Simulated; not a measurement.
Records of electronic-structure calculations.

**Relaxing Be(10-15) slab with N (117 atoms)**

The cell holds 117 atoms: 112 Be and 5 N. Its edges and angles: a = 9.144 Å, b = 10.589 Å, c = 22.371 Å, α = 90.0°, β = 90.0°, γ = 96.2°. It derives from Be (hcp). hcp Be (a = 2.286 A, c = 3.584 A), (10-15) slab of 14 repeat layers, 4 x 1 surface cells, 12 A of vacuum; 5 N on hollow sites; displaced by a Gaussian of 0.03 A; then relaxed. Regions: slab, 112 atoms (112 Be); N adsorbates, 5 atoms (5 N). Vacuum lies along c.

- method: Kohn-Sham DFT, PBE+D4, PAW (set soft_2), plane waves
- program: unnamed code
- settings of one run: cutoff 420 eV, 2×2×1 k-mesh, Methfessel-Paxton occupations, smearing width 0.15 eV, threads 4, repeats 1×1×1
- cost: 3 runs, 10 min in all on 4 threads of Arm Neoverse V2, shared host (the runs of this entry)
- notes: This run has no spin polarisation although its electron count is odd. The program’s warnings: dispersion switch in reach, slots ram shed and xc potential rough in thin density. 6 levels are partly filled, by over 2 % (on the run’s k-points): no clear gap opens at this level. Levels of broken or missing bonds inside a gap of the host would look the same.
- energy change in the relaxation: -114 meV/atom
- r.m.s. displacement: 0.321 Å
- largest displacement: 1.092 Å
- free energy per atom: -105.1511 eV/atom
- r.m.s. force component: 0.00435 eV/Å
- wall time of the 3 DFT runs: 10 min

Relaxation lowers the energy by 114 meV/atom and moves atoms by 0.32 Å r.m.s.; the r.m.s. force component goes from 1.1 to 0.0043 eV/Å. By the final cutoffs 18 of 613 bonded pairs parted and 17 joined. First to last step the energy falls by 13.335 eV; the largest move, 1.09 Å, is that of N113.

[Hosts, paths, dates, database ids (printed as entryN), source tags and the programs' standing remarks are cut or masked in the printed files.]
